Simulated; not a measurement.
# B on Ag(100): change of the work function, part 5 of 5

Wanted: Δφ(θ) for B/Ag(100), starting from the hollow site.

Plane-wave DFT, PBE, built-in PAW.

So far, work function, upper face (eV): step 2 (the clean slab) 4.20; step 5 (adsorbate added, k-mesh 10×10×1, coverage 1 ML) 4.46; step 7 (the slab at 0.25 ML, atoms frozen) 4.73; step 8 (the substrate of the 0.25 ML cell alone) 4.25; step 9 (the adsorbate layer of the 0.25 ML cell alone) 4.01.

### Step 12. A changed input

System of this step: Ag(100). The cell holds 4 atoms: 4 Ag. Cell: a = 2.892 Å, b = 2.892 Å, c = 24.135 Å, α = 90.0°, β = 90.0°, γ = 90.0°. Vacuum lies along c.

Another changed input: it repeats the earlier run at 0 ML with scf.eigensolver.kind to davidson, basis.precision to f64, scf.n_extra_bands to 16 and kpoints.mp_grid.grid from [10, 10, 1] to [5, 5, 1].

Input file input.yaml:

```yaml
crystal:
  lattice:
    - [2.8920667351, 0.0, 0.0]
    - [0.0, 2.8920667351, 0.0]
    - [0.0, 0.0, 24.135]
  atoms:
    - { symbol: Ag, position: [0.5, 0.5, 0.3729024239] }
    - { symbol: Ag, position: [0.0, 0.0, 0.4576341413] }
    - { symbol: Ag, position: [0.5, 0.5, 0.5423658587] }
    - { symbol: Ag, position: [0.0, 0.0, 0.6270975761] }
kpoints:
  mp_grid: { grid: [5, 5, 1] }
hamiltonian:
  xc: pbe
scf:
  occupations: { method: fermi_dirac, width: 0.1 }
  convergence: { dr2_threshold: 1.0e-08 }
  eigensolver: { kind: davidson }
  n_extra_bands: 16
efield:
  axis: 3
  dipole_correction: true
  ramp_position: 0.97
  ramp_width: 0.06
relax:
  f_tol: 0.02
  max_steps: 60
  constraints: [{ sites: [0, 1] }]
output:
  write_potential: true
  write_density: true
  volumetric_format: npy
basis:
  precision: f64
```

The run is started by

```
dft run input.yaml --threads 4 --pin off --max-ram 12288MiB --backend cpu --events-out ev --progress --plain --runs-dir out
```

Numbers of over 12 decimals in the logs are rounded to 6 here.

The program printed:

```text
[...]
Crystal: 4 atoms, lattice volume = 201.866 Å³
Basis set: ecut = 420 eV, 3917 PW (Γ), exchange–correlation on 40×40×324 points (8 copies of the dense FFT grid, shifted against one another)
Bands: 54, of which v1, the nominal top of the filled ones, is band 38 counted from 1 (37 counted from 0)
Symmetry: 8 space group operations
k-points: 6 of 25
[...]
SCF iter   1: F=—  HF=-30361.442956 eV  |F-HF|=—  |Δ(HF+E_count)|=         —  Δρ=1.57e-3  dr2=2.51e-2  ethr=1.77e-3  p=0.000 e·Å  D=3.51e-13 V/Å  ΔV_dip=-0.00 eV  dr2_dipole=1.76e-11  V_vac-E_F(+/−)=4.41/4.41 eV  ⟨swp⟩=11.5  Hψ=1615  notcnv=0
[...]
SCF iter   9: F=-30361.439831 eV  HF=-30361.439831 eV  |F-HF|=2.90e-9  |Δ(HF+E_count)|=   8.21e-9  Δρ=8.02e-7  dr2=9.89e-10  ethr=1.99e-11  p=0.000 e·Å  D=9.43e-9 V/Å  ΔV_dip=-0.00 eV  dr2_dipole=5.25e-15  V_vac-E_F(+/−)=4.39/4.39 eV  ⟨swp⟩=3.0  Hψ=687  notcnv=0
SCF 1 converged in 9 iterations: F = -30361.439831 eV  dr2 = 9.89e-10
  Residual-converged pass: ⟨swp⟩=5.2  Hψ=1123  notcnv=0  max |occ|·‖R‖ = 8.9e-9 eV (tolerance 1.0e-8 eV)  dr2=1.01e-9  dr2_onsite=7.57e-11  max |Δocc| = 7.3e-9
[...]
relax step   1: F+E_penalty+E_count = -30361.43983117 eV  Δ(F+E_penalty+E_count) = +0.000e0 eV  max|allowed force component| = 2.552e-1 eV/Å  Δτ_max = 0.0000 Å  (9 SCF iters, accepted)
[...]
SCF iter   9: F=-30361.451057 eV  HF=-30361.451057 eV  |F-HF|=9.24e-9  |Δ(HF+E_count)|=   1.18e-7  Δρ=1.08e-6  dr2=3.95e-9  ethr=5.97e-11  p=-0.000 e·Å  D=-4.35e-4 V/Å  ΔV_dip=0.01 eV  dr2_dipole=2.08e-11  V_vac-E_F(+/−)=4.42/4.41 eV  ⟨swp⟩=3.0  Hψ=606  notcnv=0
SCF 2 converged in 9 iterations: F = -30361.451057 eV  dr2 = 3.95e-9
[...]
relax step   2: F+E_penalty+E_count = -30361.45105684 eV  Δ(F+E_penalty+E_count) = -1.123e-2 eV  max|allowed force component| = 1.237e-1 eV/Å  Δτ_max = 0.1955 Å  (9 SCF iters, accepted)
SCF iter   1: F=—  HF=-30361.459899 eV  |F-HF|=—  |Δ(HF+E_count)|=         —  Δρ=2.13e-3  dr2=9.82e-3  ethr=1.22e-4  p=-0.000 e·Å  D=-4.35e-4 V/Å  ΔV_dip=0.01 eV  dr2_dipole=4.67e-5  V_vac-E_F(+/−)=4.38/4.37 eV  ⟨swp⟩=5.0  Hψ=925  notcnv=0
[...]
SCF iter   8: F=-30361.456870 eV  HF=-30361.456870 eV  |F-HF|=4.55e-8  |Δ(HF+E_count)|=   2.88e-8  Δρ=2.15e-6  dr2=9.46e-9  ethr=1.46e-10  p=-0.000 e·Å  D=-2.69e-4 V/Å  ΔV_dip=0.01 eV  dr2_dipole=5.57e-10  V_vac-E_F(+/−)=4.41/4.40 eV  ⟨swp⟩=3.0  Hψ=605  notcnv=0
SCF 3 converged in 8 iterations: F = -30361.456870 eV  dr2 = 9.46e-9
[...]
relax step   3: F+E_penalty+E_count = -30361.45686975 eV  Δ(F+E_penalty+E_count) = -5.813e-3 eV  max|allowed force component| = 2.807e-2 eV/Å  Δτ_max = 0.0864 Å  (8 SCF iters, accepted)
SCF iter   1: F=—  HF=-30361.457035 eV  |F-HF|=—  |Δ(HF+E_count)|=         —  Δρ=2.59e-4  dr2=1.43e-4  ethr=1.90e-6  p=-0.000 e·Å  D=-2.69e-4 V/Å  ΔV_dip=0.01 eV  dr2_dipole=1.01e-8  V_vac-E_F(+/−)=4.41/4.40 eV  ⟨swp⟩=4.0  Hψ=799  notcnv=0
[...]
SCF iter   7: F=-30361.457035 eV  HF=-30361.457035 eV  |F-HF|=1.39e-9  |Δ(HF+E_count)|=   5.82e-9  Δρ=8.05e-7  dr2=2.76e-9  ethr=7.34e-11  p=-0.000 e·Å  D=-2.64e-4 V/Å  ΔV_dip=0.01 eV  dr2_dipole=5.04e-10  V_vac-E_F(+/−)=4.41/4.40 eV  ⟨swp⟩=3.0  Hψ=604  notcnv=0
SCF 4 converged in 7 iterations: F = -30361.457035 eV  dr2 = 2.76e-9
[...]
relax step   4: F+E_penalty+E_count = -30361.45703538 eV  Δ(F+E_penalty+E_count) = -1.656e-4 eV  max|allowed force component| = 1.671e-3 eV/Å  Δτ_max = 0.0103 Å  (7 SCF iters, accepted)
[...]
WARN: The input density's exchange-correlation potential varies sharply where the density is thin. Do not read a vacuum level from v_tot or v_xc, or from such a field of the output density. On a cell that repeats whose density bears no net charge and no dipole along the vacuum's axis use v_es (v_loc + v_h of the components); under efield.dipole_correction with no amplitude use v_es + v_field, which holds any external [...]
SCF converged after 7 iterations
Free energy (F): -30361.457035 eV
[...]
Internal energy: -30361.417020 eV  (E = F + TS)
E sigma→0 (E₀):  -30361.437027 eV
Entropy (-TS):   -0.040016 eV (-10.004 meV/atom)
Fermi energy:    2.900082 eV
Dipole field:    D = -0.000293 V/Å  (p = -0.000327 e·Å, saw-weighted, corrected)
Work function:   Φ+ = 4.4063 eV   Φ− = 4.3992 eV
[...]
--- Forces (eV/Å), atoms counted from 1 ---
  atom   1  Ag     0.00000000     0.00000000    -0.05032728
  atom   2  Ag     0.00000000     0.00000000     0.04820458
  atom   3  Ag    -0.00000000     0.00000000     0.00044870
  atom   4  Ag    -0.00000000     0.00000000     0.00167052
  max |Σ_I F_I| component: 3.48e-6 eV/Å
--- Band table (eV; the first three rows and the last of 6) ---
  k-point 0: bands = [... 34 lower, 0.1447, 0.2032, 0.2423, 0.2423, 0.4314, 2.8744, 4.3523, 7.1725, ... 12 higher]
  k-point 1: bands = [... 34 lower, -0.0846, -0.0792, 0.1218, 0.2518, 1.5004, 3.8828, 5.6964, 7.8858, ... 12 higher]
  k-point 2: bands = [... 34 lower, 0.0439, 0.1351, 1.0065, 1.5463, 3.4354, 4.9089, 6.2627, 6.4750, ... 12 higher]
  k-point 5: bands = [... 34 lower, 0.3293, 0.3924, 3.5477, 5.0880, 6.5267, 7.0511, 8.2280, 9.0581, ... 12 higher]
--- Relaxed structure (4 steps of the walk, 4 accepted, 0 SCFs on fresh bases) ---
  F+E_penalty+E_count = -30361.45703538 eV   max|allowed force component| = 1.671e-3 eV/Å
  atoms:
    - { symbol: Ag, position: [0.5, 0.5, 0.3729024239] }
    - { symbol: Ag, position: [0.0, 0.0, 0.4576341413] }
    - { symbol: Ag, position: [0.5, 0.5, 0.546644] }
    - { symbol: Ag, position: [0, 0.0, 0.632016] }
```

Run time: 7.5 s. Hardware: 4 threads of Arm Neoverse V2, shared host; peak memory 0.49 GiB.

```tsv
quantity	this run	earlier run	difference
work function, upper face (eV)	4.406	4.204	0.20
dipole along the normal (e·Å)	-3.27e-4	-4.57e-4	1.3e-4
```

What moves beyond 0.01 in its unit (for the dipole 0.5 % and 5e-5 e·Å): work function, upper face (+0.202 eV) and dipole along the normal (+0.00013 e·Å).

The change shows in the results, which are not taken further.

### Step 13. Summary of results

```yaml
work_function_of_the_clean_face: 4.20 eV
work_function_at_0p25_ml: 4.74 eV
work_function_at_0p5_ml: 5.00 eV
work_function_at_1_ml: 4.46 eV
dipole_per_adsorbate_at_0p25_ml_positive_end_outwards: -0.42 D
step_of_the_potential_from_the_moved_charge_at_0p25_ml_upper_less_lower_side_atoms_held: 0.439 eV
```

What this shows: B raises the work function of Ag(100) at the lowest coverage, by 0.53 eV: the adsorbate layer has its negative end outwards. The dipole per adsorbate falls from 0.42 to 0.07 D as the layer fills. Neighbouring dipoles depolarise each other, and heights and bonding change with coverage too. At some coverage the adsorbate ends level with or under the highest substrate atom. The slab has 4 layers, at the tabulated experimental lattice constant, one starting site was run, and quantum-size effects of a slab this thin can reach one or two tenths of an eV.

[Logs are printed without paths, hosts, clocks, repeated set-up lines and the standing remarks that a program may print on its own settings, such as how far it seeks lower states.]

[Hosts, paths, dates, database ids (printed as entryN), source tags and the programs' standing remarks are cut or masked in the printed files.]

[Maps of the electrostatic potential energy from the program leave out the sawtooth potential of an applied field or a dipole correction, so their vacuum need not be flat; planar profiles and work functions include it.]
